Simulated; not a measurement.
Entries from a set of simulations; values are calculated unless marked as measured.

```
1T-IrS2 bilayer (AA) in a perpendicular field
1.0
     3.50750    0.00000    0.00000
    -1.75375    3.03758    0.00000
     0.00000    0.00000   25.26657
S Ir
4 2
Direct
  0.66667 0.33333 0.35620
  0.33333 0.66667 0.45273
  0.66667 0.33333 0.54727
  0.33333 0.66667 0.64380
  0.00000 0.00000 0.40450
  0.00000 0.00000 0.59550
# method: plane-wave DFT, r2SCAN-D4, built-in PAW (and 1 further level or step)
# program: unnamed code
# settings of one run: cutoff 500 eV, 18×18×1 k-mesh, smearing width 0.05 eV, 2 layers, stack 1T-IrS2 bilayer (AA), PAW set soft 2
# cost: 9 runs, 25 min in all on 4 threads of Arm Neoverse V1, shared host (the runs of this entry)
# notes: The program’s warnings: xc potential rough in thin density. The first relaxation ran with spin and lost its moment, and the later runs have none; other magnetic states were not tried. Spin-orbit coupling is left out, which matters for the bands of elements this heavy.
# gap without field: none
# work function, upper face: 6.08 eV
# equivalent conductor thickness, atoms held: 9.34 Å
```

[Logs are printed without paths, hosts, clocks, repeated set-up lines and the standing remarks that a program may print on its own settings, such as how far it seeks lower states.]

[Hosts, paths, dates, database ids (printed as entryN), source tags and the programs' standing remarks are cut or masked in the printed files.]

[Maps of the electrostatic potential energy from the program leave out the sawtooth potential of an applied field or a dipole correction, so their vacuum need not be flat; planar profiles and work functions include it.]
